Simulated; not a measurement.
# Se on Li(100): change of the work function

How does Se on the bridge site change the work function of Li(100) as the layer fills?

Main program and level: unnamed code; plane-wave DFT, PBE, built-in PAW, in the first sound run; inputs show where later runs differ.

**1. The structure**

The cell holds 5 atoms: 5 Li. Cell: a = 3.490 Å, b = 3.490 Å, c = 24.980 Å, α = 90.0°, β = 90.0°, γ = 90.0°. Vacuum lies along c.

**2. The clean slab**

The bare slab comes first, as the zero from which every change is counted. The two lowest layers are held at bulk places and the upper ones relax. The dipole correction removes the false field that a one-sided slab makes across the periodic vacuum, so each face gets a flat vacuum level of its own.

Contents of input.yaml:

```yaml
crystal:
  lattice:
    - [3.49, 0.0, 0.0]
    - [0.0, 3.49, 0.0]
    - [0.0, 0.0, 24.98]
  atoms:
    - { symbol: Li, position: [0.0, 0.0, 0.3602882306] }
    - { symbol: Li, position: [0.5, 0.5, 0.4301441153] }
    - { symbol: Li, position: [0.0, 0.0, 0.5] }
    - { symbol: Li, position: [0.5, 0.5, 0.5698558847] }
    - { symbol: Li, position: [0.0, 0.0, 0.6397117694] }
kpoints:
  mp_grid: { grid: [9, 9, 1] }
hamiltonian:
  xc: pbe
scf:
  occupations: { method: fermi_dirac, width: 0.1 }
  convergence: { dr2_threshold: 1.0e-08 }
efield:
  axis: 3
  dipole_correction: true
  ramp_position: 0.97
  ramp_width: 0.06
relax:
  f_tol: 0.02
  max_steps: 60
  constraints: [{ sites: [0, 1] }]
output:
  write_potential: true
  write_density: true
  volumetric_format: npy
```

Command:

```sh
dft run input.yaml --threads 4 --pin off --max-ram 6144MiB --backend cpu --events-out ev --progress --plain --runs-dir out
```

Numbers of over 12 decimals in the logs are rounded to 6 here.

The program printed:

```text
Engine: dft, aarch64-unknown-linux-gnu
Pseudopotentials: kind: paw
Pseudopotential: Li, paw, valence charge 3, recommended cutoff 420 eV (normal), Li.paw
Functional definition: PBE
  parameter kappa = 0.804
  parameter beta = 0.066725
  exchange = pbe_x(kappa = kappa, mu = beta*pi^2/3)
  correlation = pbe_c(beta = beta)
Crystal: 5 atoms, lattice volume = 304.259 Å³
Basis set: ecut = 420 eV, 5903 PW (Γ), exchange–correlation on 48×48×360 points (8 copies of the dense FFT grid, shifted against one another)
Bands: 13, of which v1, the nominal top of the filled ones, is band 8 counted from 1 (7 counted from 0)
Symmetry: 8 space group operations
k-points: 15 of 81
Non-local potential: Li, projectors of the file, l = 0: 3, l = 1: 2, l = 2: 1
PAW form: soft (Blöchl's): semilocal exchange-correlation on the pseudo side does not see the compensation charge
PAW one-centre angular grid: Li, 110 points (default); XC on 64 Gauss nodes
Initial density: superposition of atomic densities (neutral atoms: chi_scale 0, normalization atom), corrected by the library's trained network
Initial wavefunctions: pseudopotential atomic-orbital guess
Functional: x = pbe(κ = 0.804, μ = 0.219515), c = pbe(β = 0.066725)
SCF iter   1: F=—  HF=-1022.764617 eV  |F-HF|=—  |Δ(HF+E_count)|=         —  Δρ=4.85e-4  dr2=4.14e-3  ethr=1.77e-3  p=0.000 e·Å  D=8.57e-15 V/Å  ΔV_dip=-0.00 eV  dr2_dipole=6.47e-11  V_vac-E_F(+/−)=2.88/2.88 eV  ⟨swp⟩=7.4  Hψ=1396  notcnv=0
efield: sawtooth ramp at fractional position 0.9700 (set: `efield.ramp_position`, or a place that a band, a saddle search or an elastic batch's reference lends), width 0.0600; the density the first Hamiltonian is built on has a dipole p = 0.000 e·Å; the dipole correction subtracts the counter field D = 8.57e-15 V/Å, which shifts the + side's vacuum level by -0.00 eV against the − side's; the planar-averaged density in the ramp window peaks in size at 7.9e-6 e/Å³
preconditioner: auto → LDOS  [metal: Δε(μ)=0.122 eV  Ē_g=3.366 eV  σ=0.100 eV  W_gap=0.29  n_scr=12 (ndim 8)  ℏωp=4.8 eV  f_vac=0.528  D(μ)=2.30/eV (n_scr^D=8)  β→1.0]
SCF iter   2: F=—  HF=-1022.763820 eV  |F-HF|=—  |Δ(HF+E_count)|=   7.98e-4  Δρ=1.56e-4  dr2=1.49e-4  ethr=2.76e-5  p=0.000 e·Å  D=2.35e-6 V/Å  ΔV_dip=-0.00 eV  dr2_dipole=6.25e-10  V_vac-E_F(+/−)=2.96/2.96 eV  ⟨swp⟩=1.4  Hψ=333  notcnv=0
SCF iter   3: F=—  HF=-1022.763926 eV  |F-HF|=—  |Δ(HF+E_count)|=   1.06e-4  Δρ=3.93e-5  dr2=6.28e-6  ethr=9.93e-7  p=0.000 e·Å  D=3.03e-6 V/Å  ΔV_dip=-0.00 eV  dr2_dipole=5.12e-10  V_vac-E_F(+/−)=2.96/2.96 eV  ⟨swp⟩=2.0  Hψ=247  notcnv=0
SCF iter   4: F=—  HF=-1022.763880 eV  |F-HF|=—  |Δ(HF+E_count)|=   4.55e-5  Δρ=1.20e-5  dr2=8.05e-7  ethr=4.19e-8  p=0.000 e·Å  D=6.61e-7 V/Å  ΔV_dip=-0.00 eV  dr2_dipole=9.29e-13  V_vac-E_F(+/−)=2.96/2.96 eV  ⟨swp⟩=2.0  Hψ=240  notcnv=0
SCF iter   5: F=—  HF=-1022.763881 eV  |F-HF|=—  |Δ(HF+E_count)|=   9.77e-7  Δρ=2.33e-6  dr2=3.30e-8  ethr=5.37e-9  p=0.000 e·Å  D=2.49e-7 V/Å  ΔV_dip=-0.00 eV  dr2_dipole=6.47e-13  V_vac-E_F(+/−)=2.96/2.96 eV  ⟨swp⟩=1.7  Hψ=227  notcnv=0
SCF iter   6: F=-1022.763881 eV  HF=-1022.763881 eV  |F-HF|=1.07e-10  |Δ(HF+E_count)|=   5.61e-8  Δρ=2.42e-7  dr2=7.12e-10  ethr=6.67e-11  p=0.000 e·Å  D=9.75e-8 V/Å  ΔV_dip=-0.00 eV  dr2_dipole=3.15e-13  V_vac-E_F(+/−)=2.96/2.96 eV  ⟨swp⟩=7.1  Hψ=876  notcnv=0
SCF 1 converged in 6 iterations: F = -1022.763881 eV  dr2 = 7.12e-10
  greatest PAW one-centre occupation: 1.000 electrons in one spin orbital (limit 2), on the Li atom at site 0 (counted from 0), in its partial waves of l = 0
relax step   1: F+E_penalty+E_count = -1022.76388149 eV  Δ(F+E_penalty+E_count) = +0.000e0 eV  max|allowed force component| = 8.982e-2 eV/Å  Δτ_max = 0.0000 Å  (6 SCF iters, accepted)
Initial density: handed on by an earlier stage of this run
Initial wavefunctions: those handed on with the density
iter 1 solved again at ethr=1.38e-3 eV; its pass at ethr=3.10e-3 eV (dr2=2.07e-1 eV) is discarded
SCF iter   1: F=—  HF=-1022.787714 eV  |F-HF|=—  |Δ(HF+E_count)|=         —  Δρ=1.58e-3  dr2=2.10e-1  ethr=1.38e-3  p=-0.000 e·Å  D=-7.87e-8 V/Å  ΔV_dip=0.00 eV  dr2_dipole=4.27e-2  V_vac-E_F(+/−)=2.99/2.99 eV  ⟨swp⟩=1.0  Hψ=1072  notcnv=0
efield: sawtooth ramp at fractional position 0.9700 (set: `efield.ramp_position`, or a place that a band, a saddle search or an elastic batch's reference lends), width 0.0600; the density the first Hamiltonian is built on has a dipole p = -0.000 e·Å; the dipole correction subtracts the counter field D = -7.87e-8 V/Å, which shifts the + side's vacuum level by +0.00 eV against the − side's; the planar-averaged density in the ramp window peaks in size at 1.2e-6 e/Å³
preconditioner: auto → LDOS  [metal: Δε(μ)=0.051 eV  Ē_g=3.403 eV  σ=0.100 eV  W_gap=0.13  n_scr=12 (ndim 8)  ℏωp=4.8 eV  f_vac=0.538  D(μ)=2.12/eV (n_scr^D=8)  β→1.0]
SCF iter   2: F=—  HF=-1022.772866 eV  |F-HF|=—  |Δ(HF+E_count)|=   1.48e-2  Δρ=5.50e-4  dr2=1.63e-2  ethr=1.38e-3  p=0.007 e·Å  D=4.10e-3 V/Å  ΔV_dip=-0.10 eV  dr2_dipole=6.07e-3  V_vac-E_F(+/−)=2.85/2.95 eV  ⟨swp⟩=1.7  Hψ=217  notcnv=0
SCF iter   3: F=—  HF=-1022.772645 eV  |F-HF|=—  |Δ(HF+E_count)|=   2.21e-4  Δρ=1.15e-4  dr2=2.11e-4  ethr=1.09e-4  p=0.003 e·Å  D=1.69e-3 V/Å  ΔV_dip=-0.04 eV  dr2_dipole=8.09e-6  V_vac-E_F(+/−)=2.91/2.95 eV  ⟨swp⟩=1.5  Hψ=217  notcnv=0
SCF iter   4: F=—  HF=-1022.772670 eV  |F-HF|=—  |Δ(HF+E_count)|=   2.41e-5  Δρ=2.47e-5  dr2=1.95e-5  ethr=1.40e-6  p=0.002 e·Å  D=9.41e-4 V/Å  ΔV_dip=-0.02 eV  dr2_dipole=1.13e-5  V_vac-E_F(+/−)=2.93/2.95 eV  ⟨swp⟩=1.4  Hψ=211  notcnv=0
SCF iter   5: F=—  HF=-1022.772611 eV  |F-HF|=—  |Δ(HF+E_count)|=   5.84e-5  Δρ=6.81e-6  dr2=1.28e-6  ethr=1.30e-7  p=0.001 e·Å  D=5.32e-4 V/Å  ΔV_dip=-0.01 eV  dr2_dipole=2.89e-8  V_vac-E_F(+/−)=2.94/2.95 eV  ⟨swp⟩=1.7  Hψ=216  notcnv=0
SCF iter   6: F=—  HF=-1022.772617 eV  |F-HF|=—  |Δ(HF+E_count)|=   5.86e-6  Δρ=2.15e-6  dr2=4.38e-8  ethr=8.50e-9  p=0.001 e·Å  D=3.61e-4 V/Å  ΔV_dip=-0.01 eV  dr2_dipole=4.77e-13  V_vac-E_F(+/−)=2.94/2.95 eV  ⟨swp⟩=1.9  Hψ=226  notcnv=0
SCF iter   7: F=-1022.772617 eV  HF=-1022.772617 eV  |F-HF|=9.23e-10  |Δ(HF+E_count)|=   2.69e-8  Δρ=4.12e-7  dr2=1.67e-9  ethr=6.67e-11  p=0.001 e·Å  D=3.34e-4 V/Å  ΔV_dip=-0.01 eV  dr2_dipole=3.11e-10  V_vac-E_F(+/−)=2.94/2.95 eV  ⟨swp⟩=7.3  Hψ=878  notcnv=0
SCF 2 converged in 7 iterations: F = -1022.772617 eV  dr2 = 1.67e-9
relax step   2: F+E_penalty+E_count = -1022.77261700 eV  Δ(F+E_penalty+E_count) = -8.736e-3 eV  max|allowed force component| = 2.283e-2 eV/Å  Δτ_max = 0.1485 Å  (7 SCF iters, accepted)
iter 1 solved again at ethr=1.26e-3 eV; its pass at ethr=3.10e-3 eV (dr2=1.89e-1 eV) is discarded
SCF iter   1: F=—  HF=-1022.788658 eV  |F-HF|=—  |Δ(HF+E_count)|=         —  Δρ=1.57e-3  dr2=1.93e-1  ethr=1.26e-3  p=0.001 e·Å  D=3.34e-4 V/Å  ΔV_dip=-0.01 eV  dr2_dipole=3.59e-2  V_vac-E_F(+/−)=2.98/2.99 eV  ⟨swp⟩=1.0  Hψ=1077  notcnv=0
efield: sawtooth ramp at fractional position 0.9700 (set: `efield.ramp_position`, or a place that a band, a saddle search or an elastic batch's reference lends), width 0.0600; the density the first Hamiltonian is built on has a dipole p = 0.001 e·Å; the dipole correction subtracts the counter field D = 3.34e-4 V/Å, which shifts the + side's vacuum level by -0.01 eV against the − side's; the planar-averaged density in the ramp window peaks in size at 5.1e-7 e/Å³
preconditioner: auto → LDOS  [metal: Δε(μ)=0.113 eV  Ē_g=3.432 eV  σ=0.100 eV  W_gap=0.27  n_scr=12 (ndim 8)  ℏωp=4.8 eV  f_vac=0.546  D(μ)=2.04/eV (n_scr^D=8)  β→1.0]
SCF iter   2: F=—  HF=-1022.775438 eV  |F-HF|=—  |Δ(HF+E_count)|=   1.32e-2  Δρ=5.65e-4  dr2=1.85e-2  ethr=1.26e-3  p=0.008 e·Å  D=4.53e-3 V/Å  ΔV_dip=-0.11 eV  dr2_dipole=6.57e-3  V_vac-E_F(+/−)=2.82/2.93 eV  ⟨swp⟩=2.0  Hψ=239  notcnv=0
SCF iter   3: F=—  HF=-1022.775001 eV  |F-HF|=—  |Δ(HF+E_count)|=   4.38e-4  Δρ=1.18e-4  dr2=2.32e-4  ethr=1.24e-4  p=0.003 e·Å  D=1.52e-3 V/Å  ΔV_dip=-0.04 eV  dr2_dipole=8.15e-6  V_vac-E_F(+/−)=2.90/2.94 eV  ⟨swp⟩=1.7  Hψ=228  notcnv=0
SCF iter   4: F=—  HF=-1022.775039 eV  |F-HF|=—  |Δ(HF+E_count)|=   3.81e-5  Δρ=2.40e-5  dr2=1.97e-5  ethr=1.55e-6  p=0.001 e·Å  D=5.72e-4 V/Å  ΔV_dip=-0.01 eV  dr2_dipole=1.14e-5  V_vac-E_F(+/−)=2.92/2.93 eV  ⟨swp⟩=1.5  Hψ=221  notcnv=0
SCF iter   5: F=—  HF=-1022.774986 eV  |F-HF|=—  |Δ(HF+E_count)|=   5.29e-5  Δρ=6.72e-6  dr2=1.45e-6  ethr=1.31e-7  p=0.000 e·Å  D=9.46e-5 V/Å  ΔV_dip=-0.00 eV  dr2_dipole=2.56e-10  V_vac-E_F(+/−)=2.93/2.93 eV  ⟨swp⟩=1.9  Hψ=222  notcnv=0
SCF iter   6: F=—  HF=-1022.774989 eV  |F-HF|=—  |Δ(HF+E_count)|=   3.03e-6  Δρ=2.09e-6  dr2=4.33e-8  ethr=9.65e-9  p=-0.000 e·Å  D=-6.85e-5 V/Å  ΔV_dip=0.00 eV  dr2_dipole=1.25e-9  V_vac-E_F(+/−)=2.93/2.93 eV  ⟨swp⟩=1.8  Hψ=217  notcnv=0
SCF iter   7: F=-1022.774989 eV  HF=-1022.774989 eV  |F-HF|=1.15e-9  |Δ(HF+E_count)|=   2.30e-8  Δρ=3.69e-7  dr2=1.07e-9  ethr=6.67e-11  p=-0.000 e·Å  D=-8.29e-5 V/Å  ΔV_dip=0.00 eV  dr2_dipole=1.32e-10  V_vac-E_F(+/−)=2.94/2.93 eV  ⟨swp⟩=7.3  Hψ=867  notcnv=0
SCF 3 converged in 7 iterations: F = -1022.774989 eV  dr2 = 1.07e-9
relax step   3: F+E_penalty+E_count = -1022.77498886 eV  Δ(F+E_penalty+E_count) = -2.372e-3 eV  max|allowed force component| = 1.445e-2 eV/Å  Δτ_max = 0.1566 Å  (7 SCF iters, accepted)
SCF iter   1: F=—  HF=-1022.775792 eV  |F-HF|=—  |Δ(HF+E_count)|=         —  Δρ=3.05e-4  dr2=8.79e-3  ethr=3.95e-4  p=-0.000 e·Å  D=-8.29e-5 V/Å  ΔV_dip=0.00 eV  dr2_dipole=2.01e-3  V_vac-E_F(+/−)=2.93/2.93 eV  ⟨swp⟩=2.0  Hψ=543  notcnv=0
efield: sawtooth ramp at fractional position 0.9700 (set: `efield.ramp_position`, or a place that a band, a saddle search or an elastic batch's reference lends), width 0.0600; the density the first Hamiltonian is built on has a dipole p = -0.000 e·Å; the dipole correction subtracts the counter field D = -8.29e-5 V/Å, which shifts the + side's vacuum level by +0.00 eV against the − side's; the planar-averaged density in the ramp window peaks in size at 7.2e-7 e/Å³
preconditioner: auto → LDOS  [metal: Δε(μ)=0.102 eV  Ē_g=3.378 eV  σ=0.100 eV  W_gap=0.24  n_scr=12 (ndim 8)  ℏωp=4.8 eV  f_vac=0.540  D(μ)=2.19/eV (n_scr^D=8)  β→1.0]
SCF iter   2: F=—  HF=-1022.775226 eV  |F-HF|=—  |Δ(HF+E_count)|=   5.66e-4  Δρ=9.94e-5  dr2=3.13e-4  ethr=5.86e-5  p=-0.001 e·Å  D=-3.87e-4 V/Å  ΔV_dip=0.01 eV  dr2_dipole=9.34e-5  V_vac-E_F(+/−)=2.95/2.94 eV  ⟨swp⟩=1.0  Hψ=315  notcnv=0
SCF iter   3: F=—  HF=-1022.775237 eV  |F-HF|=—  |Δ(HF+E_count)|=   1.10e-5  Δρ=2.06e-5  dr2=9.80e-6  ethr=2.09e-6  p=-0.000 e·Å  D=-1.42e-4 V/Å  ΔV_dip=0.00 eV  dr2_dipole=1.11e-6  V_vac-E_F(+/−)=2.94/2.94 eV  ⟨swp⟩=1.1  Hψ=196  notcnv=0
SCF iter   4: F=—  HF=-1022.775187 eV  |F-HF|=—  |Δ(HF+E_count)|=   5.03e-5  Δρ=4.29e-6  dr2=4.20e-7  ethr=6.53e-8  p=-0.000 e·Å  D=-2.92e-5 V/Å  ΔV_dip=0.00 eV  dr2_dipole=2.17e-7  V_vac-E_F(+/−)=2.94/2.94 eV  ⟨swp⟩=1.8  Hψ=222  notcnv=0
SCF iter   5: F=—  HF=-1022.775187 eV  |F-HF|=—  |Δ(HF+E_count)|=   9.09e-8  Δρ=1.21e-6  dr2=3.38e-8  ethr=2.80e-9  p=0.000 e·Å  D=1.89e-5 V/Å  ΔV_dip=-0.00 eV  dr2_dipole=1.30e-11  V_vac-E_F(+/−)=2.94/2.94 eV  ⟨swp⟩=1.7  Hψ=211  notcnv=0
SCF iter   6: F=-1022.775187 eV  HF=-1022.775187 eV  |F-HF|=2.79e-10  |Δ(HF+E_count)|=   1.80e-8  Δρ=2.89e-7  dr2=1.26e-9  ethr=6.67e-11  p=0.000 e·Å  D=3.74e-5 V/Å  ΔV_dip=-0.00 eV  dr2_dipole=4.89e-13  V_vac-E_F(+/−)=2.94/2.94 eV  ⟨swp⟩=7.0  Hψ=852  notcnv=0
SCF 4 converged in 6 iterations: F = -1022.775187 eV  dr2 = 1.26e-9
relax step   4: F+E_penalty+E_count = -1022.77518701 eV  Δ(F+E_penalty+E_count) = -1.981e-4 eV  max|allowed force component| = 1.363e-3 eV/Å  Δτ_max = 0.0242 Å  (6 SCF iters, accepted)
NSCF: frozen V_eff on 15 k-points
the band table was solved once a step of the walk had ended and its energy, with any forces and stress, was formed, with the checks that follow a solve (1637 applications of the Hamiltonian). They found nothing against the state; the energy, forces and stress were not computed again (output.eigenvalues in the input reference)
SCF converged after 6 iterations
Free energy (F): -1022.775187 eV
Harris-Foulkes:  -1022.775187 eV  (|F-HF|=2.79e-10)
Internal energy: -1022.698957 eV  (E = F + TS)
E sigma→0 (E₀):  -1022.737072 eV
Entropy (-TS):   -0.076230 eV (-15.246 meV/atom)
Fermi energy:    -1.510455 eV
Dipole field:    D = 0.000038 V/Å  (p = 0.000064 e·Å, saw-weighted, corrected)
Work function:   Φ+ = 2.9356 eV   Φ− = 2.9366 eV
Levels:          The Fermi level and band energies are counted from a zero that moves with the ramp; work functions are not
--- Per-component energies (eV) ---
  E_band       = -497.269544
  E_kinetic    = 104.409889
  E_local      = -3774.530774  (includes V_loc(G=0)·N_el)
  E_nonlocal   = -166.368270
  E_hartree    = 1732.786539
  E_xc         = -49.152090
  E_vxc        = -63.233298  (∫ρ·V_xc dr)
  E_paw        = -104.988235  (= ΣΔE_a)
  E_vpaw       = -63.120026  (= ΣTr[D̂ρ^β])
  E_aug_tail   = 0.000082  (compensation charges beyond the density's cutoff)
  E_efield     = 0.000000  (sawtooth field / dipole correction)
  E_vefield    = 0.000071  (∫n·V_field dr)
  E_ewald      = 1235.143901
  E_smearing   = -0.076230  (= −TS)
  E_closure    = 0.000000  (closes the sum)
  Σ components = -1022.775187   (vs F -1022.775187, Δ=0.00e0)
--- Forces (eV/Å), atoms counted from 1 ---
  atom   1  Li     0.00000000     0.00000000    -0.00327139
  atom   2  Li    -0.00000000     0.00000000     0.00359595
  atom   3  Li     0.00000000     0.00000000    -0.00008080
  atom   4  Li     0.00000000     0.00000000     0.00112279
  atom   5  Li    -0.00000000     0.00000000    -0.00136344
  max |Σ_I F_I| component: 3.10e-6 eV/Å
--- Band table (eV; the first three rows and the last of 15) ---
  k-point 0: bands = [... 4 lower, -47.9658, -4.8208, -4.0306, -2.8147, -1.5134, -0.2722, 1.0872, 1.3114, ... 1 higher]
  k-point 1: bands = [... 4 lower, -47.9661, -4.7071, -3.9150, -2.6979, -1.3922, -0.1505, 1.2069, 1.4521, ... 1 higher]
  k-point 2: bands = [... 4 lower, -47.9669, -4.3649, -3.5692, -2.3551, -1.0560, 0.1153, 1.0995, 1.3871, ... 1 higher]
  k-point 14: bands = [... 4 lower, -47.9676, -1.4273, -1.0080, -0.4574, 0.0571, 0.8794, 1.6121, 1.6510, ... 1 higher]
--- Relaxed structure (4 steps of the walk, 4 accepted, 0 SCFs on fresh bases) ---
  F+E_penalty+E_count = -1022.77518701 eV   max|allowed force component| = 1.363e-3 eV/Å
  atoms:
    - { symbol: Li, position: [0.0, 0.0, 0.360288] }
    - { symbol: Li, position: [0.5, 0.5, 0.4301441153] }
    - { symbol: Li, position: [0, 0.0, 0.494940] }
    - { symbol: Li, position: [0.5, 0.5, 0.559756] }
    - { symbol: Li, position: [0, 0.0, 0.629883] }
```

Run time: 7.6 s. Hardware: 4 threads of Arm Neoverse N1, shared host; peak memory 0.45 GiB; 29 s of CPU time.

Relaxation path:

```csv
step,energy less that of the first step (eV),largest force component (eV/Å)
1,0.0000,0.0898
2,-0.0087,0.0228
3,-0.0111,0.0145
4,-0.0113,0.0014
```

Forces are held to the 8 operations that the run works with; a distortion that breaks them can't arise in this run.

The atoms that moved most (Å):

```
atom     dx     dy      dz  length
 Li4  0.000  0.000  -0.252   0.252
 Li5  0.000  0.000  -0.246   0.246
 Li3  0.000  0.000  -0.126   0.126
```

Numbers from this step:

* energy at zero smearing: -1022.7371 eV
* work function, upper face: 2.936 eV
* dipole along the normal: 6.41e-5 e·Å

Running mean over 1.745 Å of the planar mean; the ramp of the sawtooth is left out. The electron's electrostatic potential energy less the Fermi level by z:

```csv
z (Å),electron's electrostatic potential energy less the Fermi level (eV)
3.5,2.94
4.0,2.94
4.5,2.93
5.0,2.93
5.5,2.91
6.0,2.88
6.5,2.79
7.0,2.57
7.5,2.10
8.0,1.00
8.5,-0.277
9.0,-0.778
9.5,-0.786
10.0,-0.686
10.5,-0.645
11.0,-0.736
11.5,-0.898
12.0,-0.794
12.5,-0.727
13.0,-0.880
13.5,-0.828
14.0,-0.659
14.5,-0.641
15.0,-0.722
15.5,-0.806
16.0,-0.613
16.5,0.342
17.0,1.67
17.5,2.39
18.0,2.71
18.5,2.84
19.0,2.90
19.5,2.92
20.0,2.93
20.5,2.93
21.0,2.93
21.5,2.94
```

The relaxation took 4 steps and lowered the energy by 0.011 eV; the largest force on the free atoms ends at 0.0014 eV/Å.

The work function of the upper face is 2.94 eV.

(Continued in part 2 of 6.)

[Logs are printed without paths, hosts, clocks, repeated set-up lines and the standing remarks that a program may print on its own settings, such as how far it seeks lower states.]

[Hosts, paths, dates, database ids (printed as entryN), source tags and the programs' standing remarks are cut or masked in the printed files.]

[Maps of the electrostatic potential energy from the program leave out the sawtooth potential of an applied field or a dipole correction, so their vacuum need not be flat; planar profiles and work functions include it.]
